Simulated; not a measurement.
# CaSe (001) on TaN(001): work function and capacitance, part 2 of 5

Wanted: Δφ, ε and EOT of CaSe (001) on TaN(001).

Plane-wave DFT, PBE-D3(BJ), built-in PAW.

So far, work function, upper face (eV): step 2 (the bare metal) 3.52.

## Step 3: Film on the metal, relaxed, 18 atoms, units 1

System of this step: 1 unit of CaSe (001) on TaN(001). The cell holds 18 atoms: 8 Ta, 8 N, 1 Ca and 1 Se. Its edges and angles: a = 4.186 Å, b = 4.186 Å, c = 27.746 Å, α = 90.0°, β = 90.0°, γ = 90.0°. Regions: metal, 16 atoms (8 Ta and 8 N); film, 2 atoms (1 Ca and 1 Se). Vacuum lies along c.

The structure is relaxed first, because levels and dipoles at a surface follow the positions of the outer atoms.

input.yaml

```yaml
crystal:
  lattice:
    - [4.18607214, 0.0, 0.0]
    - [0.0, 4.18607214, 0.0]
    - [0.0, 0.0, 27.745811568]
  atoms:
    - { symbol: Ta, position: [0.0, 0.5, 0.3243732834] }
    - { symbol: Ta, position: [0.5, 0.0, 0.3243732834] }
    - { symbol: "N", position: [0.0, 0.0, 0.3243732834] }
    - { symbol: "N", position: [0.5, 0.5, 0.3243732834] }
    - { symbol: Ta, position: [0.0, 0.0, 0.4048756631] }
    - { symbol: Ta, position: [0.5, 0.5, 0.4048756631] }
    - { symbol: "N", position: [0.0, 0.5, 0.4048756631] }
    - { symbol: "N", position: [0.5, 0.0, 0.4048756631] }
    - { symbol: Ta, position: [0.0, 0.5, 0.4853780427] }
    - { symbol: Ta, position: [0.5, 0.0, 0.4853780427] }
    - { symbol: "N", position: [0.0, 0.0, 0.4853780427] }
    - { symbol: "N", position: [0.5, 0.5, 0.4853780427] }
    - { symbol: Ta, position: [0.0, 0.0, 0.5658804223] }
    - { symbol: Ta, position: [0.5, 0.5, 0.5658804223] }
    - { symbol: "N", position: [0.0, 0.5, 0.5658804223] }
    - { symbol: "N", position: [0.5, 0.0, 0.5658804223] }
    - { symbol: Ca, position: [0.5, 0.5, 0.6756267166] }
    - { symbol: Se, position: [0.0, 0.0, 0.6756267166] }
kpoints:
  mp_grid: { grid: [8, 8, 1] }
hamiltonian:
  xc: pbe
  dispersion: d3bj
scf:
  occupations: { method: fermi_dirac, width: 0.1 }
  convergence: { dr2_threshold: 1.0e-09 }
efield:
  axis: 3
  dipole_correction: true
  ramp_position: 0.97
  ramp_width: 0.06
relax:
  f_tol: 0.01
  max_steps: 90
  constraints: [{ sites: [0, 1, 2, 3, 4, 5, 6, 7] }]
output:
  write_potential: true
  write_density: true
  volumetric_format: npy
```

On the command line:

```console
$ dft run input.yaml --threads 4 --pin off --max-ram 12288MiB --backend cpu --events-out ev --progress --plain --runs-dir out
```

Numbers of over 12 decimals in the logs are rounded to 6 here.

What it wrote:

```text
[...]
Crystal: 18 atoms, lattice volume = 486.195 Å³
Basis set: ecut = 420 eV, 9365 PW (Γ), exchange–correlation on 60×60×384 points (8 copies of the dense FFT grid, shifted against one another)
Bands: 103, of which v1, the nominal top of the filled ones, is band 85 counted from 1 (84 counted from 0)
Symmetry: 8 space group operations
[...]
k-points: 15 of 64
[...]
SCF iter   1: F=—  HF=-89835.523440 eV  |F-HF|=—  |Δ(HF+E_count)|=         —  Δρ=7.28e-3  dr2=2.62e0  ethr=1.77e-3  p=0.111 e·Å  D=4.15e-2 V/Å  ΔV_dip=-1.15 eV  dr2_dipole=1.25e0  V_vac-E_F(+/−)=2.42/3.57 eV  ⟨swp⟩=12.5  Hψ=9044  notcnv=0  defer=3
[...]
SCF iter  12: F=-89835.427856 eV  HF=-89835.427856 eV  |F-HF|=8.73e-11  |Δ(HF+E_count)|=  1.16e-10  Δρ=1.24e-7  dr2=1.22e-10  ethr=1.00e-12  p=0.097 e·Å  D=3.60e-2 V/Å  ΔV_dip=-1.00 eV  dr2_dipole=2.55e-11  V_vac-E_F(+/−)=2.80/3.80 eV  ⟨swp⟩=10.1  Hψ=9988  notcnv=0
SCF 1 converged in 12 iterations: F = -89835.427856 eV  dr2 = 1.22e-10
[...]
relax step   1: F+E_penalty+E_count = -89835.42785570 eV  Δ(F+E_penalty+E_count) = +0.000e0 eV  max|allowed force component| = 2.392e0 eV/Å  Δτ_max = 0.0000 Å  (12 SCF iters, accepted)
[...]
SCF iter  11: F=-89835.937117 eV  HF=-89835.937117 eV  |F-HF|=2.18e-10  |Δ(HF+E_count)|=   6.13e-9  Δρ=3.02e-7  dr2=7.02e-10  ethr=1.00e-12  p=0.165 e·Å  D=6.13e-2 V/Å  ΔV_dip=-1.70 eV  dr2_dipole=2.86e-11  V_vac-E_F(+/−)=2.14/3.84 eV  ⟨swp⟩=11.5  Hψ=11015  notcnv=0
SCF 2 converged in 11 iterations: F = -89835.937117 eV  dr2 = 7.02e-10
relax step   2: F+E_penalty+E_count = -89835.93711711 eV  Δ(F+E_penalty+E_count) = -5.093e-1 eV  max|allowed force component| = 6.944e-1 eV/Å  Δτ_max = 0.1947 Å  (11 SCF iters, accepted)
[...]
SCF iter   1: F=—  HF=-89836.251856 eV  |F-HF|=—  |Δ(HF+E_count)|=         —  Δρ=8.45e-3  dr2=1.96e0  ethr=8.82e-4  p=0.165 e·Å  D=6.13e-2 V/Å  ΔV_dip=-1.70 eV  dr2_dipole=5.34e-1  V_vac-E_F(+/−)=2.21/3.91 eV  ⟨swp⟩=1.8  Hψ=6114  notcnv=0
[...]
eigensolver tolerance schedule calibrated: the retry pair's looser diagonalisation under-reported the residual by θ = 0.23 (0.43/decade); ethr = c·dr2/N_el runs at the constant in force after the calibration composes with the one it found (an armed cap, an earlier calibration), c = 5.4e-3
[...]
SCF iter   2: F=—  HF=-89836.174123 eV  |F-HF|=—  |Δ(HF+E_count)|=   7.77e-2  Δρ=4.66e-3  dr2=3.21e-1  ethr=6.27e-5  p=0.163 e·Å  D=6.07e-2 V/Å  ΔV_dip=-1.68 eV  dr2_dipole=4.37e-2  V_vac-E_F(+/−)=2.12/3.80 eV  ⟨swp⟩=3.9  Hψ=4075  notcnv=0
[...]
SCF iter  11: F=-89836.132377 eV  HF=-89836.132377 eV  |F-HF|=3.78e-10  |Δ(HF+E_count)|=   1.28e-9  Δρ=1.84e-7  dr2=3.90e-10  ethr=1.00e-12  p=0.156 e·Å  D=5.82e-2 V/Å  ΔV_dip=-1.62 eV  dr2_dipole=5.23e-11  V_vac-E_F(+/−)=2.22/3.83 eV  ⟨swp⟩=10.5  Hψ=10476  notcnv=0
SCF 3 converged in 11 iterations: F = -89836.132377 eV  dr2 = 3.90e-10
relax step   3: F+E_penalty+E_count = -89836.13237719 eV  Δ(F+E_penalty+E_count) = -1.953e-1 eV  max|allowed force component| = 7.490e-1 eV/Å  Δτ_max = 0.1495 Å  (11 SCF iters, accepted)
[... from here on, the SCF cycles and remarks between the steps are left out ...]
relax step   4: F+E_penalty+E_count = -89836.19702507 eV  Δ(F+E_penalty+E_count) = -6.465e-2 eV  max|allowed force component| = 2.995e-1 eV/Å  Δτ_max = 0.1563 Å  (10 SCF iters, accepted)
relax step   5: F+E_penalty+E_count = -89836.22865903 eV  Δ(F+E_penalty+E_count) = -3.163e-2 eV  max|allowed force component| = 3.219e-1 eV/Å  Δτ_max = 0.0843 Å  (11 SCF iters, accepted)
relax step   6: F+E_penalty+E_count = -89836.41273903 eV  Δ(F+E_penalty+E_count) = -1.841e-1 eV  max|allowed force component| = 1.301e0 eV/Å  Δτ_max = 0.1944 Å  (12 SCF iters, accepted)
relax step   7: F+E_penalty+E_count = -89836.94944892 eV  Δ(F+E_penalty+E_count) = -5.367e-1 eV  max|allowed force component| = 1.122e0 eV/Å  Δτ_max = 0.1945 Å  (12 SCF iters, accepted)
relax step   8: F+E_penalty+E_count = -89837.15691744 eV  Δ(F+E_penalty+E_count) = -2.075e-1 eV  max|allowed force component| = 9.765e-1 eV/Å  Δτ_max = 0.1957 Å  (13 SCF iters, accepted)
relax step   9: F+E_penalty+E_count = -89837.23226302 eV  Δ(F+E_penalty+E_count) = -7.535e-2 eV  max|allowed force component| = 5.878e-1 eV/Å  Δτ_max = 0.1267 Å  (12 SCF iters, accepted)
relax step  10: F+E_penalty+E_count = -89837.25451536 eV  Δ(F+E_penalty+E_count) = -2.225e-2 eV  max|allowed force component| = 2.382e-1 eV/Å  Δτ_max = 0.0408 Å  (11 SCF iters, accepted)
relax step  11: F+E_penalty+E_count = -89837.25879403 eV  Δ(F+E_penalty+E_count) = -4.279e-3 eV  max|allowed force component| = 3.107e-2 eV/Å  Δτ_max = 0.0238 Å  (10 SCF iters, accepted)
relax step  12: F+E_penalty+E_count = -89837.25898129 eV  Δ(F+E_penalty+E_count) = -1.873e-4 eV  max|allowed force component| = 2.243e-2 eV/Å  Δτ_max = 0.0086 Å  (9 SCF iters, accepted)
SCF iter   1: F=—  HF=-89837.257066 eV  |F-HF|=—  |Δ(HF+E_count)|=         —  Δρ=7.47e-5  dr2=1.37e-4  ethr=4.25e-7  p=0.109 e·Å  D=4.04e-2 V/Å  ΔV_dip=-1.12 eV  dr2_dipole=5.69e-5  V_vac-E_F(+/−)=2.53/3.65 eV  ⟨swp⟩=2.7  Hψ=2652  notcnv=0
[...]
SCF iter   7: F=-89837.259017 eV  HF=-89837.259017 eV  |F-HF|=5.53e-10  |Δ(HF+E_count)|=  9.31e-10  Δρ=2.68e-7  dr2=5.45e-10  ethr=1.00e-12  p=0.109 e·Å  D=4.05e-2 V/Å  ΔV_dip=-1.12 eV  dr2_dipole=1.00e-10  V_vac-E_F(+/−)=2.52/3.65 eV  ⟨swp⟩=8.3  Hψ=10586  notcnv=0
SCF 13 converged in 7 iterations: F = -89837.259017 eV  dr2 = 5.45e-10
relax step  13: F+E_penalty+E_count = -89837.25901669 eV  Δ(F+E_penalty+E_count) = -3.540e-5 eV  max|allowed force component| = 2.529e-3 eV/Å  Δτ_max = 0.0025 Å  (7 SCF iters, accepted)
NSCF: frozen V_eff on 15 k-points
[...]
SCF converged after 7 iterations
Free energy (F): -89837.259017 eV
[...]
Internal energy: -89837.042995 eV  (E = F + TS)
E sigma→0 (E₀):  -89837.151006 eV
Entropy (-TS):   -0.216021 eV (-12.001 meV/atom)
Fermi energy:    6.697471 eV
Dipole field:    D = 0.040501 V/Å  (p = 0.108822 e·Å, saw-weighted, corrected)
Work function:   Φ+ = 2.5237 eV   Φ− = 3.6474 eV
[...]
--- Forces (eV/Å), atoms counted from 1 ---
  atom   1  Ta     0.00000000     0.00000000     2.25565801
  atom   2  Ta    -0.00000000     0.00000000     2.25565801
  atom   3  N     -0.00000000     0.00000000    -1.90685375
  atom   4  N     -0.00000000     0.00000000    -2.05617109
  atom   5  Ta    -0.00000000     0.00000000    -0.50646146
  atom   6  Ta    -0.00000000     0.00000000    -0.37142057
  atom   7  N      0.00000000     0.00000000     0.16388679
  atom   8  N     -0.00000000     0.00000000     0.16388679
  atom   9  Ta     0.00000000     0.00000000     0.00147301
  atom  10  Ta    -0.00000000     0.00000000     0.00147301
  atom  11  N      0.00000000     0.00000000     0.00147371
  atom  12  N      0.00000000     0.00000000    -0.00132673
  atom  13  Ta     0.00000000     0.00000000    -0.00170884
  atom  14  Ta     0.00000000     0.00000000     0.00252948
  atom  15  N      0.00000000     0.00000000    -0.00109822
  atom  16  N      0.00000000     0.00000000    -0.00109822
  atom  17  Ca     0.00000000     0.00000000    -0.00053295
  atom  18  Se    -0.00000000     0.00000000     0.00063163
  max |Σ_I F_I| component: 1.35e-6 eV/Å
--- Band table (eV; the first three rows and the last of 15) ---
  k-point 0: bands = [... 81 lower, 4.1678, 4.1678, 4.6884, 4.6884, 5.2108, 6.5608, 7.0133, 7.0133, ... 14 higher]
  k-point 1: bands = [... 81 lower, 4.3881, 4.4633, 4.5959, 4.7238, 5.3450, 6.5541, 6.8286, 7.1610, ... 14 higher]
  k-point 2: bands = [... 81 lower, 4.7607, 5.3203, 5.4331, 5.6511, 5.8344, 6.3822, 6.6454, 7.0561, ... 14 higher]
  k-point 14: bands = [... 81 lower, 6.6008, 7.6673, 7.6673, 8.1303, 8.1303, 8.2752, 8.2752, 8.4891, ... 14 higher]
--- Relaxed structure (13 steps of the walk, 13 accepted, 0 SCFs on fresh bases) ---
  F+E_penalty+E_count = -89837.25901669 eV   max|allowed force component| = 2.529e-3 eV/Å
  atoms:
    - { symbol: Ta, position: [0.0, 0.5, 0.3243732834] }
    - { symbol: Ta, position: [0.5, 0.0, 0.3243732834] }
    - { symbol: N, position: [0.0, 0.0, 0.3243732834] }
    - { symbol: N, position: [0.5, 0.5, 0.3243732834] }
    - { symbol: Ta, position: [0.0, 0.0, 0.4048756631] }
    - { symbol: Ta, position: [0.5, 0.5, 0.4048756631] }
    - { symbol: N, position: [0.0, 0.5, 0.4048756631] }
    - { symbol: N, position: [0.5, 0.0, 0.4048756631] }
    - { symbol: Ta, position: [0, 0.5, 0.511329] }
    - { symbol: Ta, position: [0.5, 0.0, 0.511329] }
    - { symbol: N, position: [0, 0.0, 0.482691] }
    - { symbol: N, position: [0.5, 0.5, 0.482346] }
    - { symbol: Ta, position: [0, 0.0, 0.593557] }
    - { symbol: Ta, position: [0.5, 0.5, 0.588123] }
    - { symbol: N, position: [0, 0.5, 0.598939] }
    - { symbol: N, position: [0.5, 0.0, 0.598939] }
    - { symbol: Ca, position: [0.5, 0.5, 0.701020] }
    - { symbol: Se, position: [0, 0.0, 0.700391] }
```

Wall time 6.3 min (4 threads of Arm Neoverse V1, shared host); peak memory 1.6 GiB.

Relaxation path:

| step | energy less that of the first step (eV) | largest force component (eV/Å) |
| --- | --- | --- |
| 1 | 0.0000 | 2.3920 |
| 2 | -0.5093 | 0.6944 |
| 3 | -0.7045 | 0.7490 |
| 4 | -0.7692 | 0.2995 |
| 5 | -0.8008 | 0.3219 |
| 6 | -0.9849 | 1.3013 |
| 7 | -1.5216 | 1.1219 |
| 8 | -1.7291 | 0.9765 |
| 9 | -1.8044 | 0.5878 |
| 10 | -1.8267 | 0.2382 |
| 11 | -1.8309 | 0.0311 |
| 12 | -1.8311 | 0.0224 |
| 13 | -1.8312 | 0.0025 |

The run keeps the 8 symmetry operations that it works with, so distortions that break them were not tested.

The atoms that moved most (Å):

| atom | dx | dy | dz | length |
| --- | --- | --- | --- | --- |
| N16 | 0.000 | 0.000 | 0.917 | 0.917 |
| N15 | 0.000 | 0.000 | 0.917 | 0.917 |
| Ta13 | 0.000 | 0.000 | 0.768 | 0.768 |
| Ta9 | 0.000 | 0.000 | 0.720 | 0.720 |
| Ta10 | 0.000 | 0.000 | 0.720 | 0.720 |
| Ca17 | 0.000 | 0.000 | 0.705 | 0.705 |
| Se18 | 0.000 | 0.000 | 0.687 | 0.687 |
| Ta14 | 0.000 | 0.000 | 0.617 | 0.617 |

Final coordinates:

```xyz
18
Lattice="4.1861 0.0000 0.0000 0.0000 4.1861 0.0000 0.0000 0.0000 27.7458" Properties=species:S:1:pos:R:3
Ta    0.0000    2.0930    9.0000
Ta    2.0930    0.0000    9.0000
N     0.0000    0.0000    9.0000
N     2.0930    2.0930    9.0000
Ta    0.0000    0.0000   11.2336
Ta    2.0930    2.0930   11.2336
N     0.0000    2.0930   11.2336
N     2.0930    0.0000   11.2336
Ta    0.0000    2.0930   14.1872
Ta    2.0930    0.0000   14.1872
N     0.0000    0.0000   13.3926
N     2.0930    2.0930   13.3831
Ta    0.0000    0.0000   16.4687
Ta    2.0930    2.0930   16.3179
N     0.0000    2.0930   16.6180
N     2.0930    0.0000   16.6180
Ca    2.0930    2.0930   19.4504
Se    0.0000    0.0000   19.4329
```

Numbers from this step:

```
energy at zero smearing        : -89837.1510 eV
work function, upper face      : 2.524 eV
work function, lower face      : 3.647 eV
dipole along the normal        : 0.1088 e·Å
step between the vacuum levels : -1.124 eV
```

Running mean over 2.234 and then 2.96 Å of the planar mean; the ramp of the sawtooth is left out. Table of electron's electrostatic potential energy less the Fermi level by z:

z (Å), electron's electrostatic potential energy less the Fermi level (eV) and a bar from the least value:
```
        4        3.6 ##############################
        5        3.5 ##############################
        6        2.9 #############################
        7       -0.7 #######################
        8       -6.6 #############
        9      -12.0 ####
       10      -14.4 
       11      -13.6 #
       12      -11.7 ####
       13      -11.2 #####
       14      -11.3 #####
       15      -12.7 ###
       16      -12.3 ####
       17       -9.7 ########
       18       -6.8 #############
       19       -4.5 ################
       20       -3.2 ###################
       21       -0.7 #######################
       22        1.6 ###########################
       23        2.4 ############################
       24        2.5 ############################
```

The relaxation took 13 steps and lowered the energy by 1.8 eV; the largest force on the free atoms ends at 0.0025 eV/Å.

The work function is now 2.52 eV, -1.00 eV from the bare metal.

## Step 4: Atoms held, 18 atoms, units 1, field 0.1 V/Å

A sawtooth potential applies the field, turning back in the middle of the vacuum. With the dipole correction the typed value is the field outside the slab. The induced dipole is small, so the SCF threshold is tight.

input.yaml

```yaml
crystal:
  lattice:
    - [4.18607214, 0.0, 0.0]
    - [0.0, 4.18607214, 0.0]
    - [0.0, 0.0, 27.745811568]
  atoms:
    - { symbol: Ta, position: [0.0, 0.5, 0.3243732834] }
    - { symbol: Ta, position: [0.5, 0.0, 0.3243732834] }
    - { symbol: "N", position: [0.0, 0.0, 0.3243732834] }
    - { symbol: "N", position: [0.5, 0.5, 0.3243732834] }
    - { symbol: Ta, position: [0.0, 0.0, 0.4048756631] }
    - { symbol: Ta, position: [0.5, 0.5, 0.4048756631] }
    - { symbol: "N", position: [0.0, 0.5, 0.4048756631] }
    - { symbol: "N", position: [0.5, 0.0, 0.4048756631] }
    - { symbol: Ta, position: [0.0, 0.5, 0.5113289429] }
    - { symbol: Ta, position: [0.5, 0.0, 0.5113289429] }
    - { symbol: "N", position: [0.0, 0.0, 0.4826908388] }
    - { symbol: "N", position: [0.5, 0.5, 0.482345828] }
    - { symbol: Ta, position: [0.0, 0.0, 0.5935571572] }
    - { symbol: Ta, position: [0.5, 0.5, 0.588122554] }
    - { symbol: "N", position: [0.0, 0.5, 0.5989385159] }
    - { symbol: "N", position: [0.5, 0.0, 0.5989385159] }
    - { symbol: Ca, position: [0.5, 0.5, 0.70102009] }
    - { symbol: Se, position: [0.0, 0.0, 0.7003910515] }
kpoints:
  mp_grid: { grid: [8, 8, 1] }
hamiltonian:
  xc: pbe
  dispersion: d3bj
scf:
  occupations: { method: fermi_dirac, width: 0.1 }
  convergence: { dr2_threshold: 1.0e-10 }
efield:
  axis: 3
  dipole_correction: true
  ramp_position: 0.97
  ramp_width: 0.06
  amplitude: 0.1
output:
  write_potential: true
  write_density: true
  volumetric_format: npy
```

What it wrote:

```text
[...]
Crystal: 18 atoms, lattice volume = 486.195 Å³
Basis set: ecut = 420 eV, 9365 PW (Γ)
Bands: 103, of which v1, the nominal top of the filled ones, is band 85 counted from 1 (84 counted from 0)
Symmetry: 8 space group operations
[...]
k-points: 15 of 64
[...]
SCF iter   1: F=—  HF=-89855.151398 eV  |F-HF|=—  |Δ(HF+E_count)|=         —  Δρ=1.02e-1  dr2=8.04e1  ethr=3.10e-3  p=0.134 e·Å  D=4.98e-2 V/Å  ΔV_dip=-1.38 eV  dr2_dipole=2.14e0  V_vac-E_F(+/−)=6.97/5.80 eV  ⟨swp⟩=12.6  Hψ=8423  notcnv=0  defer=4
[...]
SCF iter  18: F=-89837.276206 eV  HF=-89837.276206 eV  |F-HF|=1.46e-11  |Δ(HF+E_count)|=  1.31e-10  Δρ=8.67e-8  dr2=7.54e-11  ethr=1.00e-12  p=0.249 e·Å  D=9.25e-2 V/Å  ΔV_dip=-2.57 eV  dr2_dipole=2.23e-11  V_vac-E_F(+/−)=3.07/3.09 eV  ⟨swp⟩=20.4  Hψ=8968  notcnv=0
SCF 1 converged in 18 iterations: F = -89837.276206 eV  dr2 = 7.54e-11
[...]
SCF converged after 18 iterations
Free energy (F): -89837.276206 eV
[...]
Internal energy: -89837.060923 eV  (E = F + TS)
E sigma→0 (E₀):  -89837.168564 eV
Entropy (-TS):   -0.215283 eV (-11.960 meV/atom)
Fermi energy:    6.683281 eV
Dipole field:    D = 0.092508 V/Å  (p = 0.248558 e·Å, saw-weighted, corrected)
Work function:   not extracted (applied field tilts the vacuum); planar V_es + V_field profile in the machine report
[...]
--- Band table (eV; the first three rows and the last of 15) ---
  k-point 0: bands = [... 81 lower, 4.1572, 4.1572, 4.6950, 4.6950, 5.2111, 6.5360, 7.0014, 7.0014, ... 14 higher]
  k-point 1: bands = [... 81 lower, 4.3765, 4.4531, 4.5998, 4.7125, 5.3440, 6.5292, 6.8167, 7.1501, ... 14 higher]
  k-point 2: bands = [... 81 lower, 4.7493, 5.3090, 5.4275, 5.6388, 5.8223, 6.3703, 6.6224, 7.0446, ... 14 higher]
  k-point 14: bands = [... 81 lower, 6.5945, 7.6502, 7.6502, 8.1232, 8.1232, 8.2762, 8.2762, 8.4777, ... 14 higher]
```

Run time: 74 s. Hardware: 4 threads; peak memory 1.7 GiB.

This step gave:

| Quantity | Value |
| --- | --- |
| energy at zero smearing | -89837.1686 eV |
| dipole along the normal | 0.2486 e·Å |

The dipole is 0.249 e·Å.

## Step 5: Atoms held, 18 atoms, units 1, field -0.1 V/Å

input.yaml, as its differences from that of step 4:

```diff
@@ -37,3 +37,3 @@
   ramp_width: 0.06
-  amplitude: 0.1
+  amplitude: -0.1
 output:
```

What it wrote:

```text
[...]
Crystal: 18 atoms, lattice volume = 486.195 Å³
Basis set: ecut = 420 eV, 9365 PW (Γ)
Bands: 103, of which v1, the nominal top of the filled ones, is band 85 counted from 1 (84 counted from 0)
Symmetry: 8 space group operations
[...]
k-points: 15 of 64
[...]
SCF iter   1: F=—  HF=-89855.189794 eV  |F-HF|=—  |Δ(HF+E_count)|=         —  Δρ=1.02e-1  dr2=8.03e1  ethr=3.10e-3  p=-0.134 e·Å  D=-4.98e-2 V/Å  ΔV_dip=1.38 eV  dr2_dipole=1.95e0  V_vac-E_F(+/−)=5.87/7.05 eV  ⟨swp⟩=11.9  Hψ=8588  notcnv=0  defer=8
[...]
SCF iter  18: F=-89837.254430 eV  HF=-89837.254430 eV  |F-HF|=5.82e-11  |Δ(HF+E_count)|=  8.73e-11  Δρ=4.88e-8  dr2=1.99e-11  ethr=1.00e-12  p=-0.031 e·Å  D=-1.15e-2 V/Å  ΔV_dip=0.32 eV  dr2_dipole=4.02e-12  V_vac-E_F(+/−)=1.93/4.17 eV  ⟨swp⟩=20.8  Hψ=7788  notcnv=0
SCF 1 converged in 18 iterations: F = -89837.254430 eV  dr2 = 1.99e-11
[...]
SCF converged after 18 iterations
Free energy (F): -89837.254430 eV
[...]
Internal energy: -89837.037672 eV  (E = F + TS)
E sigma→0 (E₀):  -89837.146051 eV
Entropy (-TS):   -0.216758 eV (-12.042 meV/atom)
Fermi energy:    6.708432 eV
Dipole field:    D = -0.011494 V/Å  (p = -0.030882 e·Å, saw-weighted, corrected)
Work function:   not extracted (applied field tilts the vacuum); planar V_es + V_field profile in the machine report
[...]
--- Band table (eV; the first three rows and the last of 15) ---
  k-point 0: bands = [... 81 lower, 4.1750, 4.1750, 4.6793, 4.6793, 5.2072, 6.5817, 7.0218, 7.0218, ... 14 higher]
  k-point 1: bands = [... 81 lower, 4.3964, 4.4705, 4.5895, 4.7322, 5.3427, 6.5754, 6.8372, 7.1686, ... 14 higher]
  k-point 2: bands = [... 81 lower, 4.7689, 5.3282, 5.4356, 5.6602, 5.8432, 6.3908, 6.6651, 7.0642, ... 14 higher]
  k-point 14: bands = [... 81 lower, 6.6040, 7.6816, 7.6816, 8.1333, 8.1333, 8.2721, 8.2721, 8.4973, ... 14 higher]
```

Elapsed: 75 s, on 4 threads; peak memory 1.8 GiB.

Numbers from this step:

```
energy at zero smearing : -89837.1461 eV
dipole along the normal : -0.03088 e·Å
```

The dipole is -0.0309 e·Å.

(Continued in part 3 of 5.)

[Logs are printed without paths, hosts, clocks, repeated set-up lines and the standing remarks that a program may print on its own settings, such as how far it seeks lower states.]

[Hosts, paths, dates, database ids (printed as entryN), source tags and the programs' standing remarks are cut or masked in the printed files.]

[Maps of the electrostatic potential energy from the program leave out the sawtooth potential of an applied field or a dipole correction, so their vacuum need not be flat; planar profiles and work functions include it.]
